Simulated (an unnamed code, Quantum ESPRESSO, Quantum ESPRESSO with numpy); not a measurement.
# LaSb (invented, zincblende type): band edges in two programs

Wanted: the same band-edge quantities of LaSb (invented, zincblende type) from two programs at one cell.

Main program and level: Quantum ESPRESSO 7.5 and the unnamed code; DFT PBE, scalar-relativistic, plane waves, GBRV ultrasoft pseudopotentials, in the first sound run; inputs show where later runs differ.

Most raw output is cut from this account.

## (1) Set-up

It takes space group F-43m (No. 216, cubic). The conventional cell has a = 7.279 Å, b = 7.279 Å, c = 7.279 Å, α = 90.00°, β = 90.00°, γ = 90.00°. Nearest to La lie 4 Sb at 3.15 Å. Nearest to Sb lie 4 La at 3.15 Å. Farther neighbours are not listed.

## (2) Ground state, Quantum ESPRESSO

The self-consistent density of the unstrained cell, on which its band runs build.

The input, scf.in:

```
 &control
    calculation='scf',
    prefix='x',
    outdir='./tmp',
    pseudo_dir='./pseudo',
    tprnfor=.true.,
    tstress=.true.,
 /
 &system
    ibrav=0,
    nat=2,
    ntyp=2,
    ecutwfc=40.0,
    ecutrho=240.0,
    occupations='fixed',
    nbnd=15,
 /
 &electrons
    conv_thr=1.0d-12,
    mixing_beta=0.7,
    electron_maxstep=100,
 /
ATOMIC_SPECIES
 La    138.9055  La.upf
 Sb    121.7600  Sb.upf
CELL_PARAMETERS angstrom
     0.000000000    3.639674833    3.639674833
     3.639674833    0.000000000    3.639674833
     3.639674833    3.639674833    0.000000000
ATOMIC_POSITIONS crystal
 La     0.000000000   0.000000000   0.000000000
 Sb     0.250000000   0.250000000   0.250000000
K_POINTS automatic
 6 6 6 0 0 0
```

Command:

```bash
> OMP_NUM_THREADS=1 mpirun -n 4 pw.x -nk 4 -in scf.in > scf.out
```

Numbers from this step:

* free energy: -3913.3836 eV
* energy per atom: -1956.6918 eV
* volume per atom: 48.22 Å³
* pressure: 0.031 GPa
* gap on the ground-state mesh: 1.330 eV

At this level the gap is 1.33 eV on the k-mesh of the self-consistent run, which can miss the band edges.

## (3) Bands over the whole zone, Quantum ESPRESSO

A mesh of 16×16×16 points at fixed density shows where the extrema lie and feeds the interpolation.

The input, nscf.in:

```
 &control
  verbosity = 'high'
    calculation='nscf',
    prefix='x',
    outdir='./tmp',
    pseudo_dir='./pseudo',
 /
 &system
  nbnd = 21
    ibrav=0,
    nat=2,
    ntyp=2,
    ecutwfc=40.0,
    ecutrho=240.0,
    occupations='fixed',
 /
 &electrons
  diago_full_acc = .true.
  diago_thr_init = 1.0d-9
    conv_thr=1.0d-12,
    mixing_beta=0.7,
    electron_maxstep=100,
 /
ATOMIC_SPECIES
 La    138.9055  La.upf
 Sb    121.7600  Sb.upf
CELL_PARAMETERS angstrom
     0.000000000    3.639674833    3.639674833
     3.639674833    0.000000000    3.639674833
     3.639674833    3.639674833    0.000000000
ATOMIC_POSITIONS crystal
 La     0.000000000   0.000000000   0.000000000
 Sb     0.250000000   0.250000000   0.250000000
K_POINTS automatic
 16 16 16 0 0 0
```

Command:

```bash
> OMP_NUM_THREADS=1 mpirun -n 4 pw.x -nk 4 -in nscf.in > nscf.out
```

This step gave:

- gap on the band mesh: 1.308 eV

## (4) Effective masses, Quantum ESPRESSO

The curvature is taken from levels at small steps around each extremum, in 13 directions and at two step lengths.

bands.in, as its differences from nscf.in of step 3:

```diff
@@ -2,3 +2,3 @@
   verbosity = 'high'
-    calculation='nscf',
+    calculation='bands',
     prefix='x',
@@ -33,3 +33,12 @@
  Sb     0.250000000   0.250000000   0.250000000
-K_POINTS automatic
- 16 16 16 0 0 0
+K_POINTS crystal
+ 212
+   0.250000000 -0.500000000 -0.250000000 1
+   0.250000000 -0.476829110 -0.226829110 1
+   0.273170890 -0.500000000 -0.226829110 1
+   0.273170890 -0.476829110 -0.250000000 1
+   0.266384293 -0.483615707 -0.217231414 1
+   0.233615707 -0.483615707 -0.250000000 1
+   0.266384293 -0.467231414 -0.233615707 1
+   0.233615707 -0.500000000 -0.233615707 1
+      [... 204 more points cut here ...]
```

Command:

```bash
> OMP_NUM_THREADS=1 mpirun -n 4 pw.x -nk 4 -in bands.in > bands.out
```

This step gave:

* gap: 1.308 eV
* least direct gap at the extrema: 1.308 eV

Principal masses from central differences at 0.008 and 0.03 1/Å; none where several bands meet, where no mass tensor could be fitted or where the gap at the point is too small for a parabola; 0.04 and 0.08 1/Å away from Γ, extrapolated to zero step, since the plane-wave count jumps with k; further search points (duplicates, points on the flank of a listed extremum, points without a mass tensor) are left out. Band extrema:

```tsv
band	point	k1	k2	k3	valleys in the zone	degeneracy	E - E_VBM (eV)	direct gap there (eV)	m1 (m_e)	m2 (m_e)	m3 (m_e)	DOS mass of one valley (m_e)	conductivity mass (m_e)	non-parabolicity (1/eV)
conduction	W	0.25	0.5	-0.25	6	1	1.308	1.308	0.765	0.765	4.37	1.37	1.06	-
conduction	Γ-X 0.82	0	0.4093	0.4093	6	1	1.358	1.484	1.18	1.18	1.49	1.27	1.27	-
valence	W	0.25	0.5	-0.25	6	1	0	1.308	0.653	0.653	14	1.82	0.957	-
```

Cartesian directions of the cell. Directional masses, by row:

```tsv
band	point	branch from the edge	offset from the edge (eV)	m along 100 (m_e)	m along 010 (m_e)	m along 001 (m_e)	m along 110 (m_e)	m along 101 (m_e)	m along 011 (m_e)	m along 111 (m_e)
conduction	W	1	0	0.765	4.36	0.765	1.3	0.765	1.3	1.06
conduction	Γ-X 0.82	1	0	1.48	1.18	1.18	1.31	1.31	1.18	1.27
valence	W	1	0	0.653	14	0.653	1.25	0.653	1.25	0.957
```

The refined gap is 1.308 eV, 22 meV under the value on the ground-state mesh, which misses an extremum. Spin–orbit coupling is left out, and with these heavy atoms it can move the edges and change the masses.

## (5) Transport from the interpolated bands, Quantum ESPRESSO

Boltzmann transport with one relaxation time: doping only moves the chemical potential, and τ drops out of the Seebeck and Hall coefficients.

This step: DFT PBE, scalar-relativistic, plane waves, GBRV ultrasoft pseudopotentials (Quantum ESPRESSO with numpy post-processing).

This step gave:

* hole density-of-states mass at 300 K: 6.61 m_e, all valleys
* electron density-of-states mass at 300 K: 6.76 m_e, all valleys; rough where light
* gap used: 1.308 eV

Mean of the diagonal. Seebeck coefficient against n-type doping:

```tsv
n-type doping (cm^-3)	300 K (μV/K)	600 K (μV/K)	900 K (μV/K)
1.0e17	-935	-988	-14
1.0e18	-736	-794	-576
3.0e18	-642	-700	-687
1.0e19	-538	-596	-618
3.0e19	-444	-501	-526
1.0e20	-341	-398	-423
3.0e20	-249	-303	-328
1.0e21	-151	-199	-222
```

Mean of the diagonal. Seebeck coefficient against p-type doping:

```tsv
p-type doping (cm^-3)	300 K (μV/K)	600 K (μV/K)	900 K (μV/K)
1.0e17	913	971	186
1.0e18	714	775	638
3.0e18	620	681	689
1.0e19	516	577	608
3.0e19	421	482	516
1.0e20	318	379	412
3.0e20	225	284	318
1.0e21	126	182	214
```

Settings: bands on 16×16×16 points, 940 star functions (5 a point), sums on 99×99×99; no shift of the gap.

## (6) Deformation potentials, Quantum ESPRESSO

Levels of different cells share no zero. Differences between bands need none; single edges are taken against the potential at the nuclei and a deep semicore band.

Numbers from this step:

```yaml
bulk_modulus: 32.8 GPa
conduction_volume_potential: 3.415 eV, from the deepest semicore band
valence_volume_potential: 2.393 eV, from the deepest semicore band
c11: 33.6 GPa
c12: 32.3 GPa
c44: 3.6 GPa
u_of_the_delta_valleys: -2.347 eV, Herring-Vogt Xi_u of that conduction valley
effective_acoustic_potentials: 3.42 eV, electrons, as the scattering model takes them: the volume part, with a shear part where a uniaxial potential or b and d were obtained; below cubic symmetry the r.m.s. over the strain directions that were run, each counted once
volume_deformation_potential_of_the_gap: 1.023 eV, dE_gap/dlnV
pressure_coefficient_of_the_gap: -31.2 meV/GPa
```

Central differences at +-0.01; hydro per unit volume strain; trig: xy = yz = xz; mean over a degenerate set; potential at the nuclei: smooth potential under a Gaussian of 0.2 Å, mean over atoms; neither reference gives absolute potentials. Deformation, by row:

```tsv
strain	band	point	kx (Å⁻¹)	ky (Å⁻¹)	kz (Å⁻¹)	dE/d(strain), from the electrostatic potential at the nuclei (eV)	the same from the deepest semicore band (eV)	lowest branch less the mean (eV)	highest branch less the mean (eV)
hydro	conduction	W	0.863	-0.432	0	2.439	3.415	-	-
hydro	conduction	(0.13,-0.53,-0.34)	0.863	-0.282	0.052	2.394	3.37	-	-
hydro	conduction	Γ-X 0.82	0.707	0	0	2.338	3.314	-	-
hydro	valence	W	0.863	-0.432	0	1.416	2.393	-	-
zz	conduction	W	0.863	-0.432	0	2.06	3.037	-	-
zz	conduction	W	0.863	0	-0.432	3.187	4.165	-	-
zz	conduction	(0.13,-0.53,-0.34)	0.863	-0.282	0.052	2.64	3.617	-	-
zz	conduction	(0.13,-0.53,-0.34)	0.863	0.052	-0.282	3.107	4.085	-	-
zz	conduction	(0.13,-0.53,-0.34)	-0.282	0.052	0.863	1.425	2.402	-	-
zz	conduction	Γ-X 0.82	0.707	0	0	3.118	4.096	-	-
zz	conduction	Γ-X 0.82	0	0	0.707	0.771	1.748	-	-
zz	valence	W	0.863	-0.432	0	2.143	3.12	-	-
zz	valence	W	0.863	0	-0.432	-0.029	0.949	-	-
trig	conduction	W	0.863	-0.432	0	-0.006	-0.009	-	-
trig	conduction	(0.13,-0.53,-0.34)	0.863	-0.282	0.052	0.12	0.118	-	-
trig	conduction	Γ-X 0.82	0.707	0	0	-0.033	-0.036	-	-
trig	valence	W	0.863	-0.432	0	-0.01	-0.013	-	-
```

One per cent more volume, by uniform scaling, moves the gap of 1.31 eV by +10 meV.

## (7) Zone-centre phonons and dielectric response, Quantum ESPRESSO

Polar scattering is set by the two dielectric constants and the longitudinal optical modes, which linear response at the zone centre gives.

This step: DFT PBE, scalar-relativistic, plane waves, GBRV ultrasoft pseudopotentials (Quantum ESPRESSO 7.5).

The input, ph.in:

```
phonons
 &inputph
    prefix='x',
    outdir='./tmp',
    fildyn='g.dyn',
    tr2_ph=1.0d-16,
    epsil=.true.,
 /
0.000000000 0.000000000 0.000000000
```

scf.in is that of step 2.

Command:

```bash
> OMP_NUM_THREADS=1 mpirun -n 4 ph.x -nk 4 -in ph.in > ph.out
```

This step gave:

```
Γ frequencies : -4.71, -4.71, -4.71, 133, 133, 133 cm⁻¹ (negative: imaginary), no sum rule, no LO-TO term
Γ symmetry    : T_2 G_15 P_4 I+R, T_2 G_15 P_4 I+R, T_2 G_15 P_4 I+R, T_2 G_15 P_4 I+R, T_2 G_15 P_4 I+R, T_2 G_15 P_4 I+R
```

ε∞:

```
8.26 0.00 0.00
0.00 8.26 0.00
0.00 0.00 8.26
```

Born charge (rows field, columns displacement), before the sum rule (e), principal values of the symmetric part by kind of site:

```tsv
atom	atoms with these values	low	middle	high	mean
La1	1	3.04	3.04	3.04	3.04
Sb2	1	-3.03	-3.03	-3.03	-3.03
```

In full for Sb2:

```
-3.03  0.00  0.00
 0.00 -3.03  0.00
 0.00  0.00 -3.03
```

Normalised displacements of the dynamical-matrix file; no sum rule. Modes at Γ, with each element's share of the kinetic energy:

```tsv
mode	frequency (cm⁻¹)	symmetry	La %	Sb %
1	-4.7	T_2 G_15 P_4 I+R	53	47
2	-4.7	T_2 G_15 P_4 I+R	53	47
3	-4.7	T_2 G_15 P_4 I+R	53	47
4	133.0	T_2 G_15 P_4 I+R	47	53
5	133.0	T_2 G_15 P_4 I+R	47	53
6	133.0	T_2 G_15 P_4 I+R	47	53
```

Displacements in mode 5 (133.0 cm⁻¹), the largest set to 1:
```
La1  0.00 -0.07 -0.88
Sb2  0.00  0.08  1.00
```

The ε∞ is isotropic, 8.26. Mean Born charge (rows field, columns displacement), before the sum rule: La1 3.04, Sb2 -3.03 e.

## (8) Modes, infrared intensities and the static constant, Quantum ESPRESSO

The dynamical matrix is diagonalised with the sum rule, and the modes' dipoles give the ionic part of the static constant.

The input, dynmat.in:

```
 &input
    fildyn='g.dyn',
    asr='simple',
    fileig='dynmat.eig',
    lperm=.true.,
 /
```

Command:

```bash
> dynmat.x -in dynmat.in > dynmat.out
```

Numbers from this step:

* frequencies: 0, 0, 0, 133.1, 133.1, 133.1 cm⁻¹

Unit eigenvectors of the mass-weighted matrix after the sum rule; no LO-TO term. Modes at Γ, with each element's share of the kinetic energy:

```tsv
mode	frequency (cm⁻¹)	symmetry	La %	Sb %
1	0.0	T_2 G_15 P_4 I+R	53	47
2	0.0	T_2 G_15 P_4 I+R	53	47
3	0.0	T_2 G_15 P_4 I+R	53	47
4	133.1	T_2 G_15 P_4 I+R	47	53
5	133.1	T_2 G_15 P_4 I+R	47	53
6	133.1	T_2 G_15 P_4 I+R	47	53
```

Each mode apart, no LO-TO term. Infrared lines, with heights relative to the strongest:

```tsv
position (cm⁻¹)	lines merged	label	IR intensity, relative
133	3	T_2 G_15 P_4 I+R	100
```

ε₀ (ions relaxed, fixed cell):

```
12.35  0.00  0.00
 0.00 12.35  0.00
 0.00  0.00 12.35
```

The highest mode in this list at Γ, 133.1 cm⁻¹, has its largest share on Sb (53 % of the kinetic energy). The infrared spectrum is led by the line at 133 cm⁻¹ (T_2 G_15 P_4 I+R).

## (9) Bands over the whole zone, the unnamed code

This step: DFT PBE, scalar-relativistic, plane waves, PAW (unnamed code).

The input, input.yaml:

```yaml
crystal:
  lattice:
    - [0.0, 3.639674833, 3.639674833]
    - [3.639674833, 0.0, 3.639674833]
    - [3.639674833, 3.639674833, 0.0]
  atoms:
    - { symbol: La, position: [0.0, 0.0, 0.0] }
    - { symbol: Sb, position: [0.25, 0.25, 0.25] }
kpoints:
  mp_grid: { grid: [6, 6, 6] }
  band_path:
    path:
      - [[0.0, 0.0, 0.0], [-0.5, -0.5, 0.0], [-0.375, -0.375, 0.25]]
      - [[-0.375, 0.0, 0.375], [0.0, 0.0, 0.0], [0.0, 0.0, 0.5], [-0.5, -0.25, 0.25], [-0.5, -0.5, 0.0]]
    npoints: 8
hamiltonian:
  xc: pbe
scf:
  occupations: { method: gaussian, width: 0.01 }
  n_extra_bands: 8
output:
  eigenvalues: true
  boltztrap: { nscf_kmesh: [16, 16, 16] }
checkpoint:
  read: start.run
  write: ck
  compress: false
  write_wavefunctions: false
  write_every: 100000
```

Command:

```bash
> dft run input.yaml --threads 4 --pin off --max-ram 9216MiB --backend cpu --events-out ev --progress --plain --runs-dir out
```

Wall time 6.5 s (4 threads); peak memory 0.44 GiB.

This step gave:

| Item | Value |
| --- | --- |
| free energy | -12736.0518 eV |
| energy per atom | -6368.0259 eV |
| gap on the ground-state mesh | 1.334 eV |
| direct gap on the ground-state mesh | 1.334 eV |

The electronic bands at the labelled points (eV, zero at the Fermi level of the run; v1 is the highest filled band, c1 the lowest empty one):

```tsv
point	v3	v2	v1	c1	c2	c3	c4
Γ	-1.58	-1.58	-1.58	0.92	1.46	1.46	1.46
halfway	-2.12	-1.22	-1.22	0.95	1.34	1.44	1.47
X	-2.33	-0.68	-0.68	0.72	1.35	1.41	1.46
halfway	-2.24	-0.80	-0.73	0.70	1.36	1.40	1.46
U	-2.00	-1.10	-0.87	0.70	1.38	1.39	1.45
jump to K	-2.00	-1.10	-0.87	0.70	1.38	1.39	1.45
halfway	-1.91	-1.38	-1.34	1.28	1.31	1.39	1.45
Γ	-1.58	-1.58	-1.58	0.92	1.46	1.46	1.46
halfway	-1.89	-1.41	-1.41	1.25	1.40	1.40	1.44
L	-1.86	-1.27	-1.27	1.30	1.37	1.38	1.38
halfway	-1.74	-1.48	-1.03	1.03	1.36	1.40	1.43
W	-1.67	-1.60	-0.66	0.65	1.36	1.40	1.45
halfway	-2.15	-1.00	-0.67	0.68	1.36	1.40	1.45
X	-2.33	-0.68	-0.68	0.72	1.35	1.41	1.46
```

The path shows a direct gap of 1.31 eV (valence top at W, conduction bottom at W).

## (10) Effective masses, the unnamed code

input.yaml, the sections that differ from step 9:

```yaml
kpoints:
  mp_grid: { grid: [6, 6, 6] }
output:
  eigenvalues: true
  eigenstates:
    kpoints:
      - [0.25, -0.5, -0.25]
      - [0.25, -0.495365822, -0.245365822]
      - [0.254634178, -0.5, -0.245365822]
      - [0.254634178, -0.495365822, -0.25]
      - [0.253276859, -0.496723141, -0.243446283]
      - [0.246723141, -0.496723141, -0.25]
      - [0.253276859, -0.493446283, -0.246723141]
      - [0.246723141, -0.5, -0.246723141]
      [... 204 more points cut here ...]
# crystal, hamiltonian, scf, checkpoint: as in step 9
```

The job ended after 8.1 s (4 threads; peak memory 0.49 GiB).

This step gave:

* gap: 1.313 eV
* least direct gap at the extrema: 1.313 eV

Principal masses from central differences at 0.008 and 0.03 1/Å; none where several bands meet, where no mass tensor could be fitted or where the gap at the point is too small for a parabola; further search points (duplicates, points on the flank of a listed extremum, points without a mass tensor) are left out. Band extrema:

```tsv
band	point	k1	k2	k3	valleys in the zone	degeneracy	E - E_VBM (eV)	direct gap there (eV)	m1 (m_e)	m2 (m_e)	m3 (m_e)	DOS mass of one valley (m_e)	conductivity mass (m_e)	non-parabolicity (1/eV)
conduction	W	0.25	-0.5	-0.25	6	1	1.313	1.313	0.821	0.821	4.56	1.45	1.13	-
conduction	Γ-X 0.82	0	0.4082	0.4082	6	1	1.36	1.487	1.24	1.24	1.51	1.32	1.32	-
valence	W	0.25	-0.5	-0.25	6	1	0	1.313	0.66	0.66	13.9	1.82	0.967	-
```

Cartesian directions of the cell. Directional masses, by row:

```tsv
band	point	branch from the edge	offset from the edge (eV)	m along 100 (m_e)	m along 010 (m_e)	m along 001 (m_e)	m along 110 (m_e)	m along 101 (m_e)	m along 011 (m_e)	m along 111 (m_e)
conduction	W	1	0	0.82	4.49	0.82	1.39	0.82	1.39	1.13
conduction	Γ-X 0.82	1	0	1.5	1.24	1.24	1.36	1.36	1.24	1.32
valence	W	1	0	0.66	14.1	0.66	1.26	0.66	1.26	0.967
```

The refined gap is 1.313 eV, 21 meV under the value on the ground-state mesh, which misses an extremum. Spin–orbit coupling is left out, and with these heavy atoms it can move the edges and change the masses.

[end of part 1 of 2]

[Launcher and loader lines and one remark on files are left out of these logs.]

[Logs are printed without paths, hosts, clocks, repeated set-up lines and the standing remarks that a program may print on its own settings, such as how far it seeks lower states.]

[Hosts, paths, dates, database ids (printed as entryN), source tags and the programs' standing remarks are cut or masked in the printed files.]
